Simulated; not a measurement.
## HfSeS monolayer, Janus: modes against uniaxial strain along the armchair direction, normal to a, with the width clamped

Aim: how do the optical modes of HfSeS monolayer, Janus shift and split under this strain?

Method: DFT LDA, scalar-relativistic, plane waves, PAW; PAW set soft_1.

Most raw output is cut from this account.

## Step 1: Set-up

The cell holds 3 atoms: 1 Hf, 1 S and 1 Se. Its edges and angles: a = 3.720 Å, b = 3.720 Å, c = 30.000 Å, α = 90.0°, β = 90.0°, γ = 120.0°. Vacuum lies along c. The height across the vacuum is the one that the program set for its solve, not the one typed.

## Step 2: A rough relaxation first

A rough relaxation comes first, because large forces or stress need no tight tolerances yet. The program lengthens the typed cell of 20.0 Å along the normal to 30.0 Å, as its cut-off of the electrostatics needs, and moves no atom.

input.yaml reads:

```yaml
crystal:
  lattice:
    - [3.72, 0.0, 0.0]
    - [-1.86, 3.22161, 0.0]
    - [0.0, 0.0, 20.0]
  atoms:
    - { symbol: Hf, position: [0.0, 0.0, 0.5] }
    - { symbol: S, position: [0.333333, 0.666667, 0.575] }
    - { symbol: Se, position: [0.666667, 0.333333, 0.42] }
  periodic: [true, true, false]
kpoints:
  mp_grid: { grid: [6, 6, 1] }
hamiltonian:
  xc: lda
  pseudopotentials: { kind: paw, paw: { folder: soft_1 }, xc_functional: pbe }
scf:
  occupations: { method: gaussian, width: 0.1 }
output:
  forces: true
  stress: true
  eigenvalues: true
relax:
  adjacent_minimum: "off"
  f_tol: 0.05
  max_steps: 80
  cell: { stress_2d_tol: 0.02 }
```

On the command line:

```console
$ dft run input.yaml --threads 8 --pin off --max-ram 16384MiB --backend cpu --events-out ev --progress --plain --runs-dir out
```

Run time: 8.2 s. Hardware: 8 threads of Arm Neoverse V1, shared host; peak memory 0.76 GiB.

Relaxation path:

| step | energy less that of the first step (eV) | largest force component (eV/Å) | volume (Å³) |
| --- | --- | --- | --- |
| 1 | 0.0000 | 1.4993 | 359.53 |
| 2 | -0.0839 | 1.1426 | 351.86 |
| 3 | -0.1780 | 0.1137 | 345.89 |
| 4 | -0.1808 | 0.0732 | 342.72 |
| 5 | -0.1811 | 0.0082 | 341.89 |
| 6* | -0.1804 | 0.0083 | 341.89 |

Relaxation steps marked * repeat the geometry before them on a plane-wave basis chosen anew for their cell, so energy and pressure can jump there.

Forces are held to the 6 operations that the run works with; a distortion that breaks them can't arise in this run.

| cell as run | before | after | change |
| --- | --- | --- | --- |
| a (Å) | 3.720 | 3.628 | -2.5 % |
| b (Å) | 3.720 | 3.628 | -2.5 % |

The atoms that moved most (Å, along periodic axes as changes of fractional coordinates times the final cell, across vacuum about the mean position):

| atom | dx | dy | dz | length |
| --- | --- | --- | --- | --- |
| S2 | 0.000 | 0.000 | -0.080 | 0.080 |
| Hf1 | 0.000 | 0.000 | 0.043 | 0.043 |
| Se3 | 0.000 | 0.000 | 0.037 | 0.037 |

Final coordinates:

```xyz
3
Lattice="3.6276 0.0000 0.0000 -1.8138 3.1416 0.0000 0.0000 0.0000 30.0000" Properties=species:S:1:pos:R:3
Hf    0.0000    0.0000   10.0429
S     0.0000    2.0944   11.4205
Se    1.8138    1.0472    8.4367
```

Numbers from this step:

```yaml
gap_on_the_k_mesh: 0.5469 eV
area_per_atom: 3.799 Å²
```

The relaxation ends with a largest force component of 0.0083 eV/Å.

## Step 3: Bringing the structure to rest

Harmonic phonons are second derivatives at a point where the forces vanish, and they are wanted at zero stress, so atoms and cell are relaxed first.

input.yaml reads:

```yaml
crystal:
  lattice:
    - [3.6275708007, 0.0, 0.0]
    - [-1.8137854004, 3.1415684674, 0.0]
    - [0.0, 0.0, 30.0]
  atoms:
    - { symbol: Hf, position: [0.0, 0.0, 0.3347617967] }
    - { symbol: S, position: [0.3333333333, 0.6666666667, 0.3806824405] }
    - { symbol: Se, position: [0.6666666667, 0.3333333333, 0.2812224295] }
  periodic: [true, true, false]
kpoints:
  mp_grid: { grid: [12, 12, 1] }
hamiltonian:
  xc: lda
  pseudopotentials: { kind: paw, paw: { folder: soft_1 }, xc_functional: pbe }
scf:
  occupations: { method: gaussian, width: 0.02 }
output:
  forces: true
  stress: true
  eigenvalues: true
  write_density: true
  write_potential: true
  elf: true
  volumetric_format: npy
relax:
  adjacent_minimum: "off"
  f_tol: 0.005
  max_steps: 80
  cell: { stress_2d_tol: 0.02 }
```

Run time: 24 s. Hardware: 8 threads; peak memory 0.9 GiB.

The steps of the relaxation:

| step | energy less that of the first step (eV) | largest force component (eV/Å) | volume (Å³) |
| --- | --- | --- | --- |
| 1 | 0.0000 | 0.0277 | 341.89 |
| 2 | -0.0003 | 0.0654 | 340.08 |
| 3 | -0.0005 | 0.0149 | 340.41 |
| 4 | -0.0005 | 0.0053 | 340.33 |
| 5 | -0.0005 | 0.0001 | 340.29 |
| 6* | -0.0004 | 0.0001 | 340.29 |

Relaxation steps marked * repeat the geometry before them on a plane-wave basis chosen anew for their cell, so energy and pressure can jump there.

Forces are held to the 6 operations that the run works with; a distortion that breaks them can't arise in this run.

| cell as run | before | after | change |
| --- | --- | --- | --- |
| a (Å) | 3.628 | 3.619 | -0.2 % |
| b (Å) | 3.628 | 3.619 | -0.2 % |

Final coordinates:

```xyz
3
Lattice="3.6191 0.0000 0.0000 -1.8095 3.1342 0.0000 0.0000 0.0000 30.0000" Properties=species:S:1:pos:R:3
Hf    0.0000    0.0000   10.0433
S     0.0000    2.0895   11.4257
Se    1.8095    1.0447    8.4310
```

Numbers from this step:

- gap on the k-mesh: 0.5244 eV
- area per atom: 3.781 Å²

Valence density in the ac plane at fractional y = 0.333, with atoms of Se within 0.2 Å of it. It is the smooth field of the valence electrons, not physical close to the nuclei.

Values in e/Å³, 24 rows by 14 columns, each cell a mean:
```
 0  0  0  0  0  0  0  0  0  0  0  0  0  0
 0  0  0  0  0  0  0  0  0  0  0  0  0  0
 0  0  0  0  0  0  0  0  0  0  0  0  0  0
 0  0  0  0  0  0  0  0  0  0  0  0  0  0
 0  0  0  0  0  0  0  0  0  0  0  0  0  0
 0  0  0  0  0  0  0  0  0  0  0  0  0  0
 0  0  0  0  0  0  0  0  0  0  0  0  0  0
 0  0  0  0  0  0  0  0  0  0  0  0  0  0
 0  0  0  0  0  0  0  0  0  0  0  0  0  0
 0  0  0  0  0  0  0  0  0  0  0  0  0  0
 0  0  0  0  0  0  0  0  0  0  0  0  0  0
 0  0  0  0  0  0  0  0  0  0  0  0  0  0
 0  0  0  0  0  0  0  0  0  0  0  0  0  0
 0  0  0  0  0  0  0  0  0  0  0  0  0  0
 0  0  0  0  0  0  0  0  0  0  0  0  0  0
 0  0  0  0  0  0  0  0  0  0  0  0  0  0
 0  0  0  0  0  0  0  1  2  4  3  1  1  0
 0  0  0  0  0  0  1  2  9 19 14  3  1  0
 0  0  0  0  0  0  0  0  0  0  0  0  0  0
 0  0  0  0  0  0  0  0  0  0  0  0  0  0
 0  0  0  0  0  0  0  0  0  0  0  0  0  0
 0  0  0  0  0  0  0  0  0  0  0  0  0  0
 0  0  0  0  0  0  0  0  0  0  0  0  0  0
 0  0  0  0  0  0  0  0  0  0  0  0  0  0
```
Columns run along a (3.6 Å), rows up along c (30.0 Å). Atoms in or near the plane, at fractional coordinates: Se at (0.67, 0.28).

ELF in the ac plane at fractional y = 0.333, with atoms of Se within 0.2 Å of it. It is the smooth field of the valence electrons, not physical close to the nuclei.

Values, 24 rows by 14 columns, each cell a mean:
```
0.00 0.00 0.00 0.00 0.00 0.00 0.00 0.00 0.00 0.00 0.00 0.00 0.00 0.00
0.00 0.00 0.00 0.00 0.00 0.00 0.00 0.00 0.00 0.00 0.00 0.00 0.00 0.00
0.00 0.00 0.00 0.00 0.00 0.00 0.00 0.00 0.00 0.00 0.00 0.00 0.00 0.00
0.00 0.00 0.00 0.00 0.00 0.00 0.00 0.00 0.00 0.00 0.00 0.00 0.00 0.00
0.00 0.00 0.00 0.00 0.00 0.00 0.00 0.00 0.00 0.00 0.00 0.00 0.00 0.00
0.00 0.00 0.00 0.00 0.00 0.00 0.00 0.00 0.00 0.00 0.00 0.00 0.00 0.00
0.00 0.00 0.00 0.00 0.00 0.00 0.00 0.00 0.00 0.00 0.00 0.00 0.00 0.00
0.00 0.00 0.00 0.00 0.00 0.00 0.00 0.00 0.00 0.00 0.00 0.00 0.00 0.00
0.00 0.00 0.00 0.00 0.00 0.00 0.00 0.00 0.00 0.00 0.00 0.00 0.00 0.00
0.00 0.00 0.00 0.00 0.00 0.00 0.00 0.00 0.00 0.00 0.00 0.00 0.00 0.00
0.00 0.00 0.00 0.00 0.00 0.00 0.00 0.00 0.00 0.00 0.00 0.00 0.00 0.00
0.00 0.00 0.00 0.00 0.00 0.00 0.00 0.00 0.00 0.00 0.00 0.00 0.00 0.00
0.00 0.01 0.01 0.01 0.01 0.00 0.00 0.00 0.00 0.00 0.00 0.00 0.00 0.00
0.19 0.27 0.30 0.29 0.23 0.14 0.06 0.02 0.01 0.00 0.00 0.01 0.03 0.09
0.67 0.76 0.79 0.77 0.71 0.56 0.33 0.15 0.05 0.03 0.03 0.09 0.24 0.46
0.28 0.33 0.35 0.34 0.30 0.25 0.20 0.18 0.17 0.17 0.17 0.16 0.18 0.23
0.35 0.20 0.13 0.16 0.28 0.46 0.61 0.66 0.61 0.56 0.59 0.65 0.63 0.53
0.58 0.29 0.12 0.20 0.47 0.71 0.79 0.74 0.58 0.48 0.52 0.69 0.78 0.77
0.16 0.05 0.01 0.03 0.10 0.28 0.47 0.57 0.64 0.66 0.65 0.61 0.52 0.37
0.00 0.00 0.00 0.00 0.00 0.01 0.03 0.05 0.07 0.08 0.08 0.06 0.04 0.02
0.00 0.00 0.00 0.00 0.00 0.00 0.00 0.00 0.00 0.00 0.00 0.00 0.00 0.00
0.00 0.00 0.00 0.00 0.00 0.00 0.00 0.00 0.00 0.00 0.00 0.00 0.00 0.00
0.00 0.00 0.00 0.00 0.00 0.00 0.00 0.00 0.00 0.00 0.00 0.00 0.00 0.00
0.00 0.00 0.00 0.00 0.00 0.00 0.00 0.00 0.00 0.00 0.00 0.00 0.00 0.00
```
Columns run along a (3.6 Å), rows up along c (30.0 Å). Atoms in or near the plane, at fractional coordinates: Se at (0.67, 0.28).

Electrostatic potential energy in the ac plane at fractional y = 0.333, with atoms of Se within 0.2 Å of it. With pseudopotentials it is smooth inside the atoms' cores, unlike the true potential.

Ten even steps from '_' (-12 eV) to '@' (0 eV), each cell a mean:
```
@@@@@@@@@@@@@@@@@@@@@@@@@@@@
@@@@@@@@@@@@@@@@@@@@@@@@@@@@
@@@@@@@@@@@@@@@@@@@@@@@@@@@@
@@@@@@@@@@@@@@@@@@@@@@@@@@@@
@@@@@@@@@@@@@@@@@@@@@@@@@@@@
@@@@@@@@@@@@@@@@@@@@@@@@@@@@
@@@@@@@@@@@@@@@@@@@@@@@@@@@@
@@@@@@@@@@@@@@@@@@@@@@@@@@@@
@@@@@@@@@@@@@@@@@@@@@@@@@@@@
@@@@@@@@@@@@@@@@@@@@@@@@@@@@
@@@@@@@@@@@@@@@@@@@@@@@@@@@@
@@@@@@@@@@@@@@@@@@@@@@@@@@@@
@@@@@@@@@@@@@@@@@@@@@@@@@@@@
@@@@@@@@@@@@@@@@@@@@@@@@@@@@
**++==++**##%%%%@@@@@@@@%%##
..______..--++**########++==
--::::::----::....::::..::::
**%%%%%%##==..__--====____::
@@@@@@@@@@@@@@%%%%%%%%%%@@@@
@@@@@@@@@@@@@@@@@@@@@@@@@@@@
@@@@@@@@@@@@@@@@@@@@@@@@@@@@
@@@@@@@@@@@@@@@@@@@@@@@@@@@@
@@@@@@@@@@@@@@@@@@@@@@@@@@@@
@@@@@@@@@@@@@@@@@@@@@@@@@@@@
```
Columns run along a (3.6 Å; values clipped at the 3rd and 97th percentile), rows up along c (30.0 Å). Atoms in or near the plane, at fractional coordinates: Se at (0.67, 0.28).

## Step 4: Tight relaxation

Phonons need small forces and stress, so the relaxation is finished with tight tolerances on 12×12×1 k points.

input.yaml, the sections that differ from step 3:

```yaml
crystal:
  lattice:
    - [3.6190735974, 0.0, 0.0]
    - [-1.8095367987, 3.1342096735, 0.0]
    - [0.0, 0.0, 30.0]
  atoms:
    - { symbol: Hf, position: [0.0, 0.0, 0.3347765706] }
    - { symbol: S, position: [0.3333333333, 0.6666666667, 0.380857134] }
    - { symbol: Se, position: [0.6666666667, 0.3333333333, 0.2810329621] }
  periodic: [true, true, false]
scf:
  occupations: { method: fixed }
relax:
  adjacent_minimum: "off"
  f_tol: 0.001
  max_steps: 60
  cell: { stress_2d_tol: 0.002 }
# kpoints, hamiltonian, output: as in step 3
```

Wall time 9.1 s (8 threads); peak memory 0.87 GiB; 67 s of CPU time.

Little changed from the start: no atom moved by 0.005 Å and no cell edge by 0.1 %.

Electrostatic potential energy in the ac plane at fractional y = 0.000, with atoms of Hf within 0.2 Å of it. With pseudopotentials it is smooth inside the atoms' cores, unlike the true potential.

Values in eV, 24 rows by 14 columns, each cell a mean:
```
  0   0   0   0   0   0   0   0   0   0   0   0   0   0
  0   0   0   0   0   0   0   0   0   0   0   0   0   0
  0   0   0   0   0   0   0   0   0   0   0   0   0   0
  0   0   0   0   0   0   0   0   0   0   0   0   0   0
  0   0   0   0   0   0   0   0   0   0   0   0   0   0
  0   0   0   0   0   0   0   0   0   0   0   0   0   0
  0   0   0   0   0   0   0   0   0   0   0   0   0   0
  0   0   0   0   0   0   0   0   0   0   0   0   0   0
  0   0   0   0   0   0   0   0   0   0   0   0   0   0
  0   0   0   0   0   0   0   0   0   0   0   0   0   0
  0   0   0   0   0   0   0   0   0   0   0   0   0   0
  0   0   0   0   0   0   0   0   0   0   0   0   0   0
  0   0   0   0   0   0   0   0   0   0   0   0   0   0
  0   0   0   0   0   0   0   0   0   0   0   0   0   0
 -5  -4  -4  -3  -3  -4  -5  -6  -5  -4  -3  -3  -4  -5
-19 -19 -19 -17 -13  -8  -6  -5  -6  -9 -14 -17 -19 -19
-17 -17 -16 -14 -10  -7  -6  -6  -6  -8 -11 -15 -16 -17
 -2  -2  -2  -2  -3  -5  -7  -7  -6  -4  -3  -2  -2  -2
  0   0   0   0   0   0  -1  -1   0   0   0   0   0   0
  0   0   0   0   0   0   0   0   0   0   0   0   0   0
  0   0   0   0   0   0   0   0   0   0   0   0   0   0
  0   0   0   0   0   0   0   0   0   0   0   0   0   0
  0   0   0   0   0   0   0   0   0   0   0   0   0   0
  0   0   0   0   0   0   0   0   0   0   0   0   0   0
```
Columns run along a (3.6 Å; values clipped at the 3rd and 97th percentile), rows up along c (30.0 Å). Atoms in or near the plane, at fractional coordinates: Hf at (0.00, 0.33).

ELF in the ac plane at fractional y = 0.000, with atoms of Hf within 0.2 Å of it. It is the smooth field of the valence electrons, not physical close to the nuclei.

Ten even steps from '_' (0.00) to '@' (0.76), each cell a mean:
```
____________________________
____________________________
____________________________
____________________________
____________________________
____________________________
____________________________
____________________________
____________________________
____________________________
____________________________
____________________________
____________________________
________..::------::..______
____..==##@@@@@@@@%%**--..__
%%%%##==--==****++----++##%%
****++====++####**++====++**
__..::++##%%@@@@@@%%##==::..
________..--====--::..______
____________________________
____________________________
____________________________
____________________________
____________________________
```
Columns run along a (3.6 Å), rows up along c (30.0 Å). Atoms in or near the plane, at fractional coordinates: Hf at (0.00, 0.33).

Valence density in the ac plane at fractional y = 0.000, with atoms of Hf within 0.2 Å of it. It is the smooth field of the valence electrons, not physical close to the nuclei.

Ten steps, logarithmic in the rise over the least value, from '0' (0 e/Å³) to '9' (22 e/Å³), each cell a mean:
```
00000000000000
00000000000000
00000000000000
00000000000000
00000000000000
00000000000000
00000000000000
00000000000000
00000000000000
00000000000000
00000000000000
00000000000000
00000000000000
00000000000000
00001111111000
98632111112479
87521111112357
00001111111000
00000000000000
00000000000000
00000000000000
00000000000000
00000000000000
00000000000000
```
Columns run along a (3.6 Å), rows up along c (30.0 Å). Atoms in or near the plane, at fractional coordinates: Hf at (0.00, 0.33).

The largest force component left is 0.22 meV/Å, within the tolerances set.

## Step 5: Modes at rest

Phonons follow from the second derivative of the energy, found here by linear response.

The modes at rest are the reference of the series.

input.yaml, as its differences from that of step 4:

```diff
@@ -18,13 +18,4 @@
 output:
-  forces: true
-  stress: true
   eigenvalues: true
-  write_density: true
-  write_potential: true
-  elf: true
-  volumetric_format: npy
-relax:
-  adjacent_minimum: "off"
-  f_tol: 0.001
-  max_steps: 60
-  cell: { stress_2d_tol: 0.002 }
+phonons:
+  method: dfpt
```

Run time: 59 s. Hardware: 8 threads; peak memory 1.8 GiB.

Numbers from this step:

```
sum-rule residual before enforcement                    : 1.78e-4 eV/Å²
point group                                             : 3m
highest optical mode at the zone centre (no LO-TO term) : 312.2 cm⁻¹
lowest optical zone-centre mode                         : 109.1 cm⁻¹
```

Without the LO-TO term. Patterns of degenerate modes are one choice out of their space. Modes at Γ, with each element's share of the kinetic energy:

| mode | frequency (cm⁻¹) | symmetry | Hf % | S % | Se % |
| --- | --- | --- | --- | --- | --- |
| 1 | 0.0 | acoustic | 62 | 11 | 27 |
| 2 | 0.0 | acoustic | 62 | 11 | 27 |
| 3 | 0.0 | acoustic | 62 | 11 | 27 |
| 4 | 109.1 | E | 35 | 3 | 62 |
| 5 | 109.1 | E | 35 | 3 | 62 |
| 6 | 222.7 | A1 | 24 | 3 | 73 |
| 7 | 230.7 | E | 3 | 86 | 11 |
| 8 | 230.7 | E | 3 | 86 | 11 |
| 9 | 312.2 | A1 | 14 | 86 | 0 |

Displacements in mode 4 (109.1 cm⁻¹), the largest set to 1:
```
Hf1  0.00 -0.50  0.00
S2   0.00  0.34  0.00
Se3  0.00  1.00  0.00
```

Displacements in mode 7 (230.7 cm⁻¹), the largest set to 1:
```
Hf1  0.00 -0.08  0.00
S2   0.00  1.00  0.00
Se3  0.00 -0.23  0.00
```

Before it was imposed, the acoustic sum rule was missed by 1.8e-4 eV/Å². Small misses are needed for a sound result but don't prove that mesh and cutoff are converged. The lowest optical mode is real, 109 cm⁻¹.

## Step 6: Relaxation of a member: uniaxial strain of +5 % along the armchair direction, normal to a, with the width clamped

The cell takes a uniaxial strain of +5 % along the armchair direction, normal to a, with the width clamped. The cell is held, and the atoms relax in it.

input.yaml, the sections that differ from step 5:

```yaml
crystal:
  lattice:
    - [3.6190735974, 0.0, 0.0]
    - [-1.8095367987, 3.290920157, 0.0]
    - [0.0, 0.0, 30.0]
  atoms:
    - { symbol: Hf, position: [0.0005836422, 0.0011672843, 0.3348490737] }
    - { symbol: S, position: [0.3302855781, 0.6605711561, 0.3797078468] }
    - { symbol: Se, position: [0.6691307798, 0.3382615595, 0.2821097462] }
  periodic: [true, true, false]
scf:
  occupations: { method: gaussian, width: 0.02 }
output:
  forces: true
  stress: true
  eigenvalues: true
relax:
  adjacent_minimum: "off"
  f_tol: 0.001
  max_steps: 60
# kpoints, hamiltonian: as in step 5
# phonons: removed
```

The job ended after 36 s (8 threads; peak memory 1.1 GiB; 4.6 min of CPU time).

Relaxation path:

| step | energy less that of the first step (eV) | largest force component (eV/Å) |
| --- | --- | --- |
| 1 | 0.0000 | 0.0957 |
| 2 | 0.0014 | 0.1887 |
| 3 | -0.0008 | 0.0126 |
| 4 | -0.0009 | 0.0044 |
| 5 | -0.0009 | 0.0021 |
| 6 | -0.0009 | 0.0001 |

Relaxation step 2 was tried and not accepted.

Forces are held to the 2 operations that the run works with; a distortion that breaks them can't arise in this run.

Final coordinates:

```cif
data_structure
_symmetry_space_group_name_H-M 'P 1'
_symmetry_Int_Tables_number 1
_cell_length_a 3.6191
_cell_length_b 3.7556
_cell_length_c 30.0000
_cell_angle_alpha 90.000
_cell_angle_beta 90.000
_cell_angle_gamma 118.805
_cell_volume 357.30
loop_
_atom_site_label
_atom_site_type_symbol
_atom_site_fract_x
_atom_site_fract_y
_atom_site_fract_z
_atom_site_occupancy
Hf1 Hf 0.00072 0.00144 0.33487 1
S2 S 0.32969 0.65938 0.37941 1
Se3 Se 0.66959 0.33918 0.28238 1
```

This step gave:

```
gap on the k-mesh : 0.6690 eV
area per atom     : 3.97 Å²
```

The largest force component left is 0.055 meV/Å.

## Step 7: Zone-centre modes of the member: uniaxial strain of +5 % along the armchair direction, normal to a, with the width clamped

The zone-centre modes follow for uniaxial strain of +5 % along the armchair direction, normal to a, with the width clamped.

input.yaml, the sections that differ from step 6:

```yaml
crystal:
  lattice:
    - [3.6190735974, 0.0, 0.0]
    - [-1.8095367987, 3.290920157, 0.0]
    - [0.0, 0.0, 30.0]
  atoms:
    - { symbol: Hf, position: [0.0007201054, 0.0014402107, 0.3348715241] }
    - { symbol: S, position: [0.3296916834, 0.6593833667, 0.3794132864] }
    - { symbol: Se, position: [0.6695882113, 0.3391764225, 0.2823818562] }
  periodic: [true, true, false]
scf:
  occupations: { method: fixed }
output:
  eigenvalues: true
phonons:
  method: dfpt
# kpoints, hamiltonian: as in step 6
# relax: removed
```

Run time: 85 s. Hardware: 8 threads; peak memory 1.9 GiB.

Numbers from this step:

* sum-rule residual before enforcement: 3.56e-5 eV/Å²
* point group: m
* highest optical mode at the zone centre (no LO-TO term): 296.8 cm⁻¹
* lowest optical zone-centre mode: 101.8 cm⁻¹

Without the LO-TO term. Patterns of degenerate modes are one choice out of their space. The modes at Γ (shares of kinetic energy by element, %):

| mode | frequency (cm⁻¹) | symmetry | Hf % | S % | Se % |
| --- | --- | --- | --- | --- | --- |
| 1 | 0.0 | acoustic | 62 | 11 | 27 |
| 2 | 0.0 | acoustic | 62 | 11 | 27 |
| 3 | 0.0 | acoustic | 62 | 11 | 27 |
| 4 | 101.8 | A' | 36 | 4 | 60 |
| 5 | 108.6 | A'' | 36 | 4 | 60 |
| 6 | 213.5 | A' | 24 | 3 | 72 |
| 7 | 223.3 | A' | 3 | 85 | 13 |
| 8 | 228.5 | A'' | 2 | 85 | 13 |
| 9 | 296.8 | A' | 14 | 86 | 0 |

The lowest optical mode is real, 102 cm⁻¹, and the highest lies at 296.8 cm⁻¹.

Between step 5 and this run (strain 5 %) the value for the highest optical mode at the zone centre (no LO-TO term) moves from 312 cm⁻¹ to 297 cm⁻¹ (-5 %).

(Continued in part 2 of 2.)

[Logs are printed without paths, hosts, clocks, repeated set-up lines and the standing remarks that a program may print on its own settings, such as how far it seeks lower states.]

[Hosts, paths, dates, database ids (printed as entryN), source tags and the programs' standing remarks are cut or masked in the printed files.]
